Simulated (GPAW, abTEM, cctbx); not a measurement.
# ScPd3: the scripts behind a bonding study

Short scripts, each with its output. The structure was built from the Cu3Au structure type, with a starting volume within about 10 % of a database entry's, and then relaxed; it need not be the stable form.

## 1. Relax the structure

```text
cell
1.0
     3.874828698    0.000000000    0.000000000
     0.000000000    3.874828698    0.000000000
     0.000000000    0.000000000    3.874828698
Sc Pd
1 3
Direct
0.000000000 0.000000000 0.000000000
0.000000000 0.500000000 0.500000000
0.500000000 0.000000000 0.500000000
0.500000000 0.500000000 0.000000000
```

```python
from ase.constraints import FixSymmetry
from ase.filters import FrechetCellFilter
from ase.io import read, write
from ase.optimize import BFGS
from ase.parallel import parprint
from gpaw import GPAW, PW, FermiDirac

atoms = read("start.vasp")
atoms.set_constraint(FixSymmetry(atoms))
atoms.calc = GPAW(mode=PW(570), xc="PBE", kpts={"size": (5, 5, 5), "gamma": True},
                 occupations=FermiDirac(0.1), maxiter=120, symmetry={"tolerance": 1e-5}, txt="relax.txt")
BFGS(FrechetCellFilter(atoms), maxstep=0.15).run(fmax=0.03, steps=40)
parprint("cell  %.4f %.4f %.4f  %.2f %.2f %.2f" % tuple(atoms.cell.cellpar()))
parprint("volume %.3f A^3, largest force %.3f eV/A, largest stress %.2f GPa" % (atoms.get_volume(), abs(atoms.get_forces()).max(), 160.218 * abs(atoms.get_stress()).max()))
atoms.set_constraint()
write("relaxed.vasp", atoms, direct=True)
```

```console
$ OMP_NUM_THREADS=1 mpirun -n 4 gpaw python run.py > gpaw.log
```

```text
      Step        Energy          fmax
BFGS:    0      -19.461321        1.648776
BFGS:    1      -19.566208        1.315414
BFGS:    2      -19.766718        0.153550
BFGS:    3      -19.770040        0.017147
cell  4.0016 4.0016 4.0016  90.00 90.00 90.00
volume 64.077 A^3, largest force 0.000 eV/A, largest stress 0.17 GPa
```

Time: 52 s on 4 cores of Arm Neoverse N1 (shared host), peak memory 0.74 GiB.

## 2. Build the all-electron density and subtract free atoms

```text
cell
1.0
     4.001607000    0.000000000    0.000000000
     0.000000000    4.001607000    0.000000000
     0.000000000    0.000000000    4.001607000
Pd Sc
3 1
Direct
0.000000000 0.500000000 0.500000000
0.500000000 0.000000000 0.500000000
0.500000000 0.500000000 0.000000000
0.000000000 0.000000000 0.000000000
```

```python
import numpy as np
from ase.io import read
from ase.units import Bohr
from gpaw import GPAW, PW, FermiDirac
from gpaw.calculator import GPAW as OldGPAW
from gpaw.mpi import serial_comm, world
from scipy.special import erfc
from scipy.spatial import cKDTree

atoms = read("cell.vasp")
atoms.calc = GPAW(mode=PW(450), xc="PBE", kpts={"size": (6, 6, 6), "gamma": True},
                 occupations=FermiDirac(0.1), maxiter=120, symmetry={"tolerance": 1e-5}, txt="scf.txt")
atoms.get_potential_energy()
rho = atoms.calc.get_all_electron_density(gridrefinement=2)
moments = atoms.get_magnetic_moments() if atoms.calc.get_number_of_spins() == 2 else np.zeros(len(atoms))
total = atoms.get_magnetic_moment() if moments.any() else 0.0
if world.rank == 0:
    free = OldGPAW(mode=PW(450), xc="PBE", txt=None, communicator=serial_comm)
    neutral = atoms.copy()
    neutral.set_initial_magnetic_moments(None)
    free.initialize(neutral)
    free.set_positions(neutral)
    drho = rho - free.get_all_electron_density(gridrefinement=2)
    # GPAW starts from confined atoms: exchange their smooth part for that of the datasets' free atoms
    h = np.stack(np.meshgrid(*[np.fft.fftfreq(n, 1 / n) for n in drho.shape], indexing="ij"), -1)
    gabs = np.linalg.norm(h @ atoms.cell.reciprocal(), axis=-1)
    tails = np.fft.fftn(free.get_pseudo_density(gridrefinement=2))
    g, form, v0 = np.linspace(0, gabs.max(), 1500), {}, 0
    for e in set(atoms.symbols):
        idx = atoms.symbols.search(e)
        d = free.setups[idx[0]].data
        r, w = d.rgd.r_g * Bohr, d.rgd.r_g**2 * d.rgd.dr_g
        j0 = np.sinc(2 * g[:, None] * r)
        smooth = sum(f * p**2 for f, p in zip(d.f_j, d.phit_jg)) + np.sqrt(4 * np.pi) * d.nct_g
        full = sum(f * p**2 for f, p in zip(d.f_j, d.phi_jg)) + np.sqrt(4 * np.pi) * d.nc_g
        phase = sum(np.exp(-2j * np.pi * h @ s) for s in atoms.get_scaled_positions()[idx])
        tails -= np.interp(gabs, g, j0 @ (smooth * w)) * phase * drho.size / atoms.get_volume()
        form[e] = j0 @ (full * w)
        v0 += 2 * np.pi / 3 * 14.3996 * (full * w * r**2).sum() * len(idx)  # V A^3
    tails *= 0.5 * erfc((gabs - 1.8) / 0.25)  # the tails differ at long wavelengths alone
    drho += np.fft.ifftn(tails).real  # crystal minus superposed spherical free atoms
    np.save("drho.npy", drho)
    dv = atoms.get_volume() / drho.size
    print("grid", drho.shape, " electrons %.3f" % (rho.sum() * dv), " moved by bonding %.3f e" % (abs(drho).sum() * dv / 2))
    pts = np.indices(drho.shape).reshape(3, -1).T / drho.shape @ atoms.cell
    shifts = (np.indices((3, 3, 3)).reshape(3, -1).T - 1) @ atoms.cell
    images = (atoms.positions[None] + shifts[:, None]).reshape(-1, 3)
    dist, idx = cKDTree(images).query(pts, k=4)
    out = drho.ravel()[dist[:, 0] > 0.5]
    print("deformation density beyond 0.5 A of the nuclei: max %.3f, min %.3f e/A^3" % (out.max(), out.min()))
    tie = dist < dist[:, :1] + 1e-4
    q = -np.bincount((idx % len(atoms))[tie], (drho.ravel()[:, None] / tie.sum(1, keepdims=True) * tie)[tie], len(atoms)) * dv
    print("atom        x       y       z   Voronoi charge  moment")
    for a, s, c, m in zip(atoms, atoms.get_scaled_positions(), q, moments):
        print("%-2s%-3d %7.4f %7.4f %7.4f %10.3f %10.2f" % (a.symbol, a.index + 1, *s, c, m))
    np.savez("free.npz", g=g, **form)
    print("mean inner potential of superposed free atoms %.3f V" % (v0 / atoms.get_volume()))
    print("total magnetic moment %.3f muB" % total)
```

```console
$ OMP_NUM_THREADS=1 mpirun -n 4 gpaw python run.py > gpaw.log
```

```text
grid (40, 40, 40)  electrons 159.000  moved by bonding 1.416 e
deformation density beyond 0.5 A of the nuclei: max 0.071, min -0.239 e/A^3
atom        x       y       z   Voronoi charge  moment
Pd1    0.0000  0.5000  0.5000      0.049       0.00
Pd2    0.5000  0.0000  0.5000      0.049       0.00
Pd3    0.5000  0.5000  0.0000      0.049       0.00
Sc4    0.0000  0.0000  0.0000     -0.146       0.00
mean inner potential of superposed free atoms 24.432 V
total magnetic moment 0.000 muB
```

Time: 22 s.

## 3. Fourier-transform the difference

```python
from cctbx import adptbx, crystal, miller, xray
from cctbx.eltbx import tiny_pse
import numpy as np

cs = crystal.symmetry(unit_cell=(4.0016, 4.0016, 4.0016, 90, 90, 90), space_group_symbol='Hall: -P 4 2 3')  # Pm-3m
atoms = [  # label, site, U (iso, or U11 U22 U33 U12 U13 U23 in A^2), occupancy
    ("Pd1", (0, 0.5, 0.5), 0.0000, 1),
    ("Sc1", (0, 0, 0), 0.0000, 1),
]
xs = xray.structure(crystal_symmetry=cs)
for label, site, u, occ in atoms:
    u = adptbx.u_cif_as_u_star(cs.unit_cell(), u) if isinstance(u, tuple) else u
    xs.add_scatterer(xray.scatterer(label, site=site, u=u, occupancy=occ))
xs.scattering_type_registry(table="wk1995")
drho = np.load("drho.npy")
T = np.array([[1, 0, 0], [0, 1, 0], [0, 0, 1]])  # conventional axes in terms of the primitive ones
dF = np.fft.ifftn(drho) * 64.07717  # electrons a conventional cell, indexed by primitive hkl
ms = miller.build_set(cs, anomalous_flag=False, d_min=0.9).sort("resolution")
iam = ms.structure_factors_from_scatterers(xs, algorithm="direct").f_calc()
p1 = xs.expand_to_p1()
z = np.array([tiny_pse.table(sc.scattering_type).atomic_number() for sc in p1.scatterers()])
x = np.array(p1.sites_frac())
free = np.load("free.npz")
print("static structure factors of the conventional cell: F in electrons, V (Mott-Bethe) in volts")
print("   h  k  l      d  |F| table  |F| free   |F| DFT   change   |V| free  |V| DFT  change %")
for h, d, table in list(zip(ms.indices(), ms.d_spacings().data(), iam.data()))[:16]:
    df = dF[tuple(np.rint(np.linalg.solve(T, h)).astype(int))]
    phase = np.exp(2j * np.pi * x @ h)
    f = sum(np.interp(1 / d, free["g"], free[sc.scattering_type]) * p for sc, p in zip(p1.scatterers(), phase))
    fz = (z * phase).sum()
    c = 14.3996 * d * d / (np.pi * cs.unit_cell().volume())
    v0, v1 = abs(fz - f) * c, abs(fz - f - df) * c
    print("%4d%3d%3d %7.4f %9.3f %9.3f %9.3f %8.3f %9.3f %8.3f %8s" % (h + (d, abs(table), abs(f), abs(f + df), abs(f + df) - abs(f), v0, v1, "%.1f" % (100 * (v1 / v0 - 1)) if v0 > 0.02 else "-")))
```

```console
$ python run.py
```

```text
static structure factors of the conventional cell: F in electrons, V (Mott-Bethe) in volts
   h  k  l      d  |F| table  |F| free   |F| DFT   change   |V| free  |V| DFT  change %
   0  1  0  4.0016    24.367    24.241    24.007   -0.233     0.870    1.137     30.7
   0  1  1  2.8296    22.891    22.842    22.657   -0.185     1.236    1.342      8.6
   1  1  1  2.3103   123.457   123.301   122.408   -0.892    13.630   13.971      2.5
   0  2  0  2.0008   116.573   116.494   115.782   -0.712    12.172   12.376      1.7
   0  2  1  1.7896    19.678    19.678    19.584   -0.094     1.219    1.241      1.8
   1  2  1  1.6336    18.946    18.948    18.835   -0.113     1.155    1.177      1.9
   0  2  2  1.4148    97.988    98.068    98.112    0.044     8.724    8.718     -0.1
   1  2  2  1.3339    17.280    17.296    17.303    0.007     0.981    0.980     -0.1
   0  3  0  1.3339    17.280    17.296    17.295   -0.001     0.981    0.981      0.0
   0  3  1  1.2654    16.843    16.865    16.921    0.056     0.932    0.925     -0.7
   1  3  1  1.2065    89.193    89.369    89.543    0.174     7.251    7.232     -0.3
   2  2  2  1.1552    86.853    87.051    87.239    0.189     6.868    6.850     -0.3
   0  3  2  1.1098    15.759    15.799    15.886    0.087     0.811    0.803     -0.9
   1  3  2  1.0695    15.457    15.499    15.578    0.079     0.777    0.771     -0.8
   0  4  0  1.0004    79.495    79.709    79.898    0.189     5.676    5.663     -0.2
   2  3  2  0.9705    14.675    14.720    14.790    0.070     0.693    0.688     -0.7
```

Time: 0.41 s on 1 core of Arm Neoverse N1 (shared host), peak memory 0.07 GiB.

## 4. Propagate a plane wave with and without the bonding term

```python
import abtem
import numpy as np
from ase.build import make_supercell
from ase.io import read

abtem.config.set({"dask.lazy": False, "fft": "fftw", "diagnostics.progress_bar": False})
M = [[0, -1, 0], [1, 0, 0], [0, 0, 1]]  # rows: x, y and beam direction in the primitive cell's axes
unit = make_supercell(read("cell.vasp"), M)
unit.set_cell(list(unit.cell.lengths()) + [90, 90, 90], scale_atoms=True)
unit.positions[:, 2] += 0.5002  # keeps atomic planes off the slice boundaries
unit.wrap()
slab = unit * (1, 1, 144)
print(slab.get_chemical_formula(), "| box %.2f x %.2f x %.2f A" % tuple(slab.cell.lengths()))

# change of the potential by bonding, from the DFT deformation density (Poisson's equation term by term)
drho = np.load("drho.npy")
prim = read("cell.vasp")
h = np.stack(np.meshgrid(*[np.fft.fftfreq(n, 1 / n) for n in drho.shape], indexing="ij"), -1).reshape(-1, 3).astype(int)
g2 = ((h @ prim.cell.reciprocal()) ** 2).sum(1)
keep = (g2 > 0) & (g2 < 2.5**2)
shape = (115, 115, 24)
vg = np.zeros(shape, complex)
hm = h[keep] @ np.array(M).T
move = np.exp(-2j * np.pi * hm[:, 2] * (0.5002 / unit.cell[2, 2] - 0.5 / shape[2]))  # the same shift, sampled at mid-points
vg[tuple(hm.T % np.array(shape)[:, None])] = -14.3996 / np.pi * (np.fft.fftn(drho).ravel() / drho.size)[keep] / g2[keep] * move
dV = np.fft.ifftn(vg).real * vg.size
dV = dV.reshape(115, 115, 4, 6).mean(3) * unit.cell[2, 2] / 4  # V A, projected in each slice
dV = np.tile(dV.transpose(2, 0, 1), (144, 1, 1))


def build(atoms):
    p = abtem.Potential(atoms, gpts=(115, 115), slice_thickness=[slab.cell[2, 2] / 576] * 576,
                        parametrization="lobato", projection="infinite", exit_planes=48).build()
    p.array[:] += BONDING * dV
    return p


def potentials():
    yield build(slab)  # atoms at rest


for label, BONDING in (("IAM", 0.0), ("DFT", 1.0)):
    print("=====", label)
    potential = build(slab)
    print("grid", potential.gpts, "slices", potential.num_slices)
    thickness = potential.exit_thicknesses
    wave = abtem.PlaneWave(energy=300000)
    dp = np.mean([wave.multislice(p).diffraction_patterns(max_angle="valid").array for p in potentials()], axis=0)
    hkl = [(0, 0, 0), (1, 0, 0), (1, 1, 0), (2, 0, 0), (2, 1, 0), (2, 2, 0), (3, 0, 0)]
    nx, ny = dp.shape[-2:]
    print("intensity of each beam, fraction of the incident wave")
    print("  t (A)" + "".join("%9s" % " ".join(map(str, h)) for h in hkl) + "  diffuse    total")
    grid = np.zeros((nx, ny), bool)
    grid[nx // 2 % 1::1, ny // 2 % 1::1] = True
    for t, a in list(zip(thickness, dp))[1:]:
        idx = [np.rint(np.array(M) @ np.linalg.solve([[1, 0, 0], [0, 1, 0], [0, 0, 1]], h)).astype(int) for h in hkl]
        print("%7.1f" % t + "".join("%9.5f" % a[nx // 2 + i[0] * 1, ny // 2 + i[1] * 1] for i in idx) + "%9.4f%9.4f" % (a[~grid].sum(), a.sum()))
```

```console
$ python run.py
```

```text
Pd432Sc144 | box 4.00 x 4.00 x 576.23 A
===== IAM
grid (115, 115) slices 576
intensity of each beam, fraction of the incident wave
  t (A)    0 0 0    1 0 0    1 1 0    2 0 0    2 1 0    2 2 0    3 0 0  diffuse    total
   48.0  0.59747  0.00553  0.00359  0.02366  0.00219  0.01613  0.00168   0.0000   0.9915
   96.0  0.56420  0.00889  0.00772  0.02443  0.00375  0.01776  0.00060   0.0000   0.9861
  144.1  0.76305  0.00345  0.00557  0.00204  0.00092  0.00507  0.00016   0.0000   0.9753
  192.1  0.65510  0.00117  0.00025  0.00582  0.00146  0.00922  0.00135   0.0000   0.9676
  240.1  0.56182  0.00459  0.00793  0.01303  0.00138  0.01162  0.00033   0.0000   0.9627
  288.1  0.50492  0.00721  0.00839  0.01415  0.00104  0.00830  0.00079   0.0000   0.9537
  336.1  0.51847  0.00175  0.00191  0.01126  0.00145  0.00691  0.00045   0.0000   0.9475
  384.2  0.57782  0.00086  0.00373  0.00493  0.00005  0.00227  0.00031   0.0000   0.9397
  432.2  0.35016  0.00450  0.00643  0.01700  0.00130  0.01312  0.00043   0.0000   0.9344
  480.2  0.34374  0.00457  0.00261  0.01298  0.00193  0.01139  0.00053   0.0000   0.9194
  528.2  0.44524  0.00034  0.00038  0.00179  0.00006  0.00249  0.00037   0.0000   0.9057
  576.2  0.32249  0.00302  0.00158  0.01142  0.00167  0.00594  0.00046   0.0000   0.8982
===== DFT
grid (115, 115) slices 576
intensity of each beam, fraction of the incident wave
  t (A)    0 0 0    1 0 0    1 1 0    2 0 0    2 1 0    2 2 0    3 0 0  diffuse    total
   48.0  0.60234  0.00488  0.00345  0.02227  0.00239  0.01582  0.00186   0.0000   0.9914
   96.0  0.55145  0.00984  0.00794  0.02476  0.00334  0.01908  0.00043   0.0000   0.9860
  144.1  0.74796  0.00646  0.00645  0.00115  0.00094  0.00536  0.00016   0.0000   0.9749
  192.1  0.65051  0.00025  0.00044  0.00372  0.00210  0.00897  0.00167   0.0000   0.9665
  240.1  0.55029  0.00512  0.00862  0.01178  0.00141  0.01208  0.00011   0.0000   0.9618
  288.1  0.48735  0.01288  0.00939  0.01257  0.00074  0.00777  0.00083   0.0000   0.9527
  336.1  0.49120  0.00403  0.00221  0.01066  0.00169  0.00719  0.00037   0.0000   0.9464
  384.2  0.56392  0.00091  0.00353  0.00437  0.00032  0.00215  0.00045   0.0000   0.9380
  432.2  0.35026  0.00736  0.00828  0.01246  0.00087  0.01169  0.00077   0.0000   0.9324
  480.2  0.30870  0.00955  0.00159  0.01295  0.00138  0.01327  0.00029   0.0000   0.9182
  528.2  0.41736  0.00248  0.00073  0.00153  0.00020  0.00267  0.00073   0.0000   0.9022
  576.2  0.32680  0.00239  0.00189  0.00776  0.00236  0.00420  0.00058   0.0000   0.8938
```

Time: 12 s.

[Outputs are excerpts: Python notices, other lines and further rows are left out; steps that failed or that the build refused (PBEsol, TPSS) are not shown.]

[Logs are printed without paths, hosts, clocks, repeated set-up lines and the standing remarks that a program may print on its own settings, such as how far it seeks lower states.]
